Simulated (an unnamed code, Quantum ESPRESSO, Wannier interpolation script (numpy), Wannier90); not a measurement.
**Turning the moments of 1 ML V on Ta(001), 1 substrate layers**

The moments of 1 ML V on Ta(001), 1 substrate layers are set along different axes. Does the Hall vector follow them, and does its size change?

Program: the unnamed code. Level of theory: PBE, plane waves, spinors with spin–orbit coupling; Wannier interpolation. Results are calculated unless marked as measured.

Report form: the programs' logs are mostly left out.

### Step 1. Starting point

The cell holds 2 atoms: 1 Ta and 1 V. Its edges and angles: a = 3.303 Å, b = 3.303 Å, c = 15.490 Å, α = 90.0°, β = 90.0°, γ = 90.0°. pseudomorphic film on a typed substrate lattice, hard-sphere layer spacings, unrelaxed, 14 A of vacuum. Vacuum lies along c.

 

### Step 2. The state with spin–orbit coupling, the unnamed code

Anomalous and spin Hall currents need spin–orbit coupling here, so the states are spinors from the start. The run fixes the density and the energy scale for the windows of the Wannier step. With the coupling on, the direction of the moments lowers the symmetry and decides which components may be finite. A path through the zone is solved too, as a test for the model.

Starting order: parallel moments, majority spin along (0.00, 0.00, 1.00).

File input.yaml:

```yaml
crystal:
  lattice:
    - [3.30256, 0.0, 0.0]
    - [0.0, 3.30256, 0.0]
    - [0.0, 0.0, 15.489875]
  atoms:
    - { symbol: Ta, position: [0.0, 0.0, 0.451908] }
    - { symbol: V, position: [0.5, 0.5, 0.548092], spin: 1.5, spin_axis: [0.0, 0.0, 1.0] }
kpoints:
  mp_grid: { grid: [6, 6, 1] }
  band_path:
    path: [[0.0, 0.0, 0.0], [0.0, 0.5, 0.0], [0.5, 0.5, 0.0], [0.0, 0.0, 0.0]]
    npoints: 15
scf:
  occupations: { method: fermi_dirac, width: 0.05 }
  n_extra_bands: 28
  max_iter: 120
hamiltonian:
  xc: pbe
  pseudopotentials: { kind: nc_fr }
magnetization:
  noncollinear: true
  spin_orbit: true
basis:
  ecutwfc: 910.0
output:
  write_bands: true
  eigenvalues: true
checkpoint:
  write: ck
```

Launch:

```sh
> dft run input.yaml --threads 2 --pin off --max-ram 6144MiB --backend cpu --events-out ev --progress --plain --runs-dir out
```

Run time: 2.2 min. Hardware: 2 threads of Arm Neoverse V2, shared host; peak memory 1.6 GiB.

Read from the output:

```yaml
fermi_energy: 0.4694 eV
magnetization: 1.584 μB
```

The run ends ferromagnetic, in the typed pattern.

The cutoff lies under the one recommended for these potentials, to save time; total energies need not be converged at it.

### Step 3. Overlaps and projections

The dense sums are done on a tight-binding model made from this coarse mesh. The frozen window covers the Fermi energy, where the model has to be best; the outer window reaches high to give the trial orbitals states to project on.

Trial orbitals: Ta 6s, Ta 6p, Ta 5d, V 4s, V 4p and V 3d (36 spinor functions). The windows are counted from the Fermi energy of the run before: outer to 38.0 eV above it, frozen to 3.0 eV.

input.yaml, the sections that differ from step 2:

```yaml
kpoints:
  mp_grid: { grid: [6, 6, 1] }
checkpoint:
  read: ck
  post_process_only: true
output:
  wannier:
    kmesh: [4, 4, 1]
    projections:
      - { species: Ta, l: s, shell: 6 }
      - { species: Ta, l: p, shell: 6 }
      - { species: Ta, l: d, shell: 5 }
      - { species: V, l: s, shell: 4 }
      - { species: V, l: p, shell: 4 }
      - { species: V, l: d, shell: 3 }
    seedname: w
    disentanglement: { window: [-5.14, 38.47], frozen_window: [-5.14, 3.47] }
# crystal, scf, hamiltonian, magnetization, basis: as in step 2
```

Run time: 7.3 min. Hardware: 2 threads; peak memory 3 GiB; 14 min of CPU time.

The run warns that some states missed the solver's threshold; the test on the path below shows whether that reached the model.

The run wrote the overlaps, projections and energies for the next step.

### Step 4. Sums over the zone

Now the model is summed over the zone. Several meshes show the convergence; the finer ones use the symmetry of the state to skip equivalent points.

A script picks the subspace from the projections, lowers the spread by a short descent, and takes spin and orbital operators from the orthonormalised projections. Pairs of states closer than 0.02 eV are damped in the spin and orbital sums (the key broadening serves the optics alone). Meshes are rounded to multiples of the Wannier mesh, and the results are averaged over the point group, which imposes its zeros and equalities. The tops of the windows are set anew from the energies on the Wannier mesh. The key l_leaves_out drops the listed p shells from the orbital operator. The cell holds 15.5 Å along the normal, vacuum included. Logs give S/cm of that cell; tables and results give the sheet's conductance, and components with a current or field along the normal have no meaning. The axis is that of the majority spin, which the programs print as a positive magnetization.

File berry.in:

```
seed = w
model = projections
fermi_energy = 0.46935
temperature = 200
threads = 2
electrons = 10
moments = -0.000 -0.000 -0.300  0.000 0.000 1.799
meshes = 48 48 1  104 104 1  160 160 1
reduce_mesh = true
outer_window = -5.14 38.38
frozen_window = -5.14 3.47
subspace_iterations = 15
spread_steps = 150
start = atomic
l_leaves_out = 2 5  # p shells of the metals
broadening = 0.1
plane = -0.5 -0.5 -0.0  1 0 0  0 1 0
plane_points = 61
node_window = 0.2
node_mesh = 14
tight_binding_limit = true
bands_file = bands.tsv
path = 0 0 0  0 0.5 0  0.5 0.5 0  0 0 0
check_window = 1.5
```

Launch:

```sh
> python berry.py berry.in
```

Wall time 22 s (2 threads); peak memory 0.42 GiB; 33 s of CPU time.

Counting electrons on the dense mesh moves the Fermi energy by +26 meV from the typed one; the mesh and smearing of the self-consistent run and the miss of the model all enter. All sums of the script use the moved value.

The model follows the run's bands within 1.5 eV of the Fermi energy to 24 meV r.m.s. and 128 meV at worst, inside the 50 and 400 meV that were set as limits.

On the meshes from coarse to fine the Hall conductance at 200 K reads -0.502, -0.442 and -0.437 e²/h. The last step changes it by about 1 %.

On the meshes from coarse to fine the spin Hall component z:xy at 200 K reads -0.120, -0.108 and -0.106 (hbar/e) e²/h. The value is small, and the last step changes it by about 0.002.

T = 200 K, mesh [160, 160, 1]. The anomalous Hall conductivity, xy by shift of the Fermi energy, zero at the neutral filling:

| shift of the Fermi energy (eV) | anomalous Hall conductivity, xy (e²/h) |
| --- | --- |
| -1.50 | -0.016 |
| -1.35 | -1.27 |
| -1.20 | 0.126 |
| -1.05 | -1.65 |
| -0.95 | -1.61 |
| -0.80 | -1.97 |
| -0.65 | 0.573 |
| -0.50 | 1.11 |
| -0.35 | 1.24 |
| -0.20 | -1.58 |
| -0.05 | -0.925 |
| 0.00 | -0.437 |
| 0.05 | -0.14 |
| 0.20 | 0.319 |
| 0.35 | -0.078 |
| 0.50 | -1.06 |
| 0.65 | 1.21 |
| 0.80 | 2.50 |
| 0.95 | 2.49 |
| 1.05 | 2.19 |
| 1.20 | 0.661 |
| 1.35 | -0.481 |
| 1.50 | 0.558 |

T = 200 K, mesh [160, 160, 1]. Table of spin Hall conductivity, z:xy by shift of the Fermi energy, zero at the neutral filling:

| shift of the Fermi energy (eV) | spin Hall conductivity, z:xy ((hbar/e) e²/h) |
| --- | --- |
| -1.50 | 0.122 |
| -1.35 | -0.164 |
| -1.20 | 0.16 |
| -1.05 | 0.339 |
| -0.95 | 0.799 |
| -0.80 | 0.827 |
| -0.65 | 0.539 |
| -0.50 | -0.381 |
| -0.35 | -0.535 |
| -0.20 | 0.499 |
| -0.05 | 0.091 |
| 0.00 | -0.106 |
| 0.05 | -0.12 |
| 0.20 | -0.142 |
| 0.35 | -0.098 |
| 0.50 | 0.136 |
| 0.65 | 0 |
| 0.80 | 0.015 |
| 0.95 | -0.612 |
| 1.05 | 0.743 |
| 1.20 | 0.241 |
| 1.35 | -0.481 |
| 1.50 | -0.02 |

### Step 5. Self-consistent run, the unnamed code

The moments are set along another axis, and the chain is run anew.

Starting order: parallel moments, majority spin along (1.00, 0.00, 0.00).

input.yaml, the sections that differ from step 3:

```yaml
crystal:
  lattice:
    - [3.30256, 0.0, 0.0]
    - [0.0, 3.30256, 0.0]
    - [0.0, 0.0, 15.489875]
  atoms:
    - { symbol: Ta, position: [0.0, 0.0, 0.451908] }
    - { symbol: V, position: [0.5, 0.5, 0.548092], spin: 1.5, spin_axis: [1.0, 0.0, 0.0] }
kpoints:
  mp_grid: { grid: [6, 6, 1] }
  band_path:
    path: [[0.0, 0.0, 0.0], [0.0, 0.5, 0.0], [0.5, 0.5, 0.0], [0.0, 0.0, 0.0]]
    npoints: 15
output:
  write_bands: true
  eigenvalues: true
checkpoint:
  write: ck
# scf, hamiltonian, magnetization, basis: as in step 3
```

Launch:

```sh
> dft run input.yaml --threads 2 --pin off --max-ram 6144MiB --backend cpu --events-out ev --progress --plain --runs-dir out
```

Elapsed: 3.5 min, on 2 threads; peak memory 1.7 GiB; 6.9 min of CPU time.

Numbers from this step:

- Fermi energy: 0.4638 eV
- magnetization: 1.573 μB

The run ends ferromagnetic, in the typed pattern.

### Step 6. Wannier functions

The Wannier step is made anew for this run.

Trial orbitals: Ta 6s, Ta 6p, Ta 5d, V 4s, V 4p and V 3d (36 spinor functions). The windows are counted from the Fermi energy of the run before: outer to 38.0 eV above it, frozen to 3.0 eV.

input.yaml, the sections that differ from step 5:

```yaml
kpoints:
  mp_grid: { grid: [6, 6, 1] }
checkpoint:
  read: ck
  post_process_only: true
output:
  wannier:
    kmesh: [4, 4, 1]
    projections:
      - { species: Ta, l: s, shell: 6 }
      - { species: Ta, l: p, shell: 6 }
      - { species: Ta, l: d, shell: 5 }
      - { species: V, l: s, shell: 4 }
      - { species: V, l: p, shell: 4 }
      - { species: V, l: d, shell: 3 }
    seedname: w
    disentanglement:
      window: [-5.14, 38.46]
      frozen_window: [-5.14, 3.46]
      conv_tol: 1.0e-07
      mix: 1.0
    minimise: true
    conv_tol: 1.0e-05
    max_iter: 1500
    write_tb: true
    ahc: { kmesh: [16, 16, 1], sigma_tolerance_s_per_cm: 50.0 }
# crystal, scf, hamiltonian, magnetization, basis: as in step 5
```

Elapsed: 15 min, on 2 threads; peak memory 3.4 GiB.

Numbers from this step:

- gauge-invariant spread: 34.64 Å²
- total spread: 40.82 Å²
- line searches of the spread: 63
- subspace iterations: 1643
- mean miss of frozen states between mesh points: 0.009180 eV

The run warns that some states missed the solver's threshold; the test on the path below shows whether that reached the model.

### Step 7. Interpolation on dense meshes

The script again builds its own model from the overlaps and sums it.

File berry.in:

```
seed = w
model = projections
fermi_energy = 0.46384
temperature = 200
threads = 2
electrons = 10
moments = -0.300 -0.000 -0.000  1.791 -0.000 0.000
meshes = 48 48 1  104 104 1  160 160 1
reduce_mesh = true
outer_window = -5.14 38.38
frozen_window = -5.14 3.46
subspace_iterations = 15
spread_steps = 150
start = atomic
l_leaves_out = 2 5  # p shells of the metals
broadening = 0.2
plane = -0.5 -0.5 -0.0  1 0 0  0 1 0
plane_points = 61
node_window = 0.2
node_mesh = 14
tight_binding_limit = true
bands_file = bands.tsv
path = 0 0 0  0 0.5 0  0.5 0.5 0  0 0 0
check_window = 1.5
```

Launch:

```sh
> python berry.py berry.in
```

Elapsed: 48 s, on 2 threads; peak memory 0.42 GiB.

Counting electrons on the dense mesh moves the Fermi energy by +66 meV from the typed one; the mesh and smearing of the self-consistent run and the miss of the model all enter. All sums of the script use the moved value.

The model follows the run's bands within 1.5 eV of the Fermi energy to 10 meV r.m.s. and 66 meV at worst, inside the 50 and 400 meV that were set as limits.

The magnetic point group allows no Hall current in the plane, so the Hall and Nernst sums vanish at every filling.

### Step 8. The runs together

| run | Hall conductance, xy (e²/h) | miss along the path near the Fermi energy, r.m.s. (eV) | core-minutes |
| --- | --- | --- | --- |
| spin along (0.00, 0.00, 1.00) | -0.437 | 0.0239 | 20 |
| spin along (1.00, 0.00, 0.00) | 0 | 0.0105 | 38 |

### Step 9. Results

| Quantity | Value |
| --- | --- |
| Hall conductance, xy, spin along (0.00, 0.00, 1.00) | -0.437 e²/h |
| Hall conductance, xy, spin along (1.00, 0.00, 0.00) | 0 e²/h |

**Reading.** The sheet's Hall conductance is -0.437 e²/h with the spin along the normal and 0 e²/h with it in the plane, where the symmetry of this direction forbids it at every filling. In doubt for spin along (0.00, 0.00, 1.00): the spin Hall value (on a common mesh the model from a second program gives -0.245 against -0.106 for one component). Some of the Wannier steps also ran the program's own minimisation, which adds to their cost and isn't used in the sums. The free energy is lowest for spin along (0.00, 0.00, 1.00), by 1.7 meV a cell; on these meshes that difference is a rough guide at best. Only the intrinsic part is computed; wherever there are carriers, scattering adds side-jump and skew parts of either sign. The typed magnetic state was kept; it was not shown to be the lowest, and a real sample may order otherwise. The atoms were not relaxed.

[Logs and program files are shortened in this print: banners, set-up blocks, solver, clock and traceback lines can be left out without a mark of their own.]

[Logs are printed without paths, hosts, clocks, repeated set-up lines and the standing remarks that a program may print on its own settings, such as how far it seeks lower states.]

[Hosts, paths, dates, database ids (printed as entryN), source tags and the programs' standing remarks are cut or masked in the printed files.]

[Where a cell is said to come from a database of computed structures, the database is the Materials Project.]

[Lattice constants of own cells that a recipe calls measured were typed without a cited source.]

[This study's Quantum ESPRESSO runs used version 7.5.]
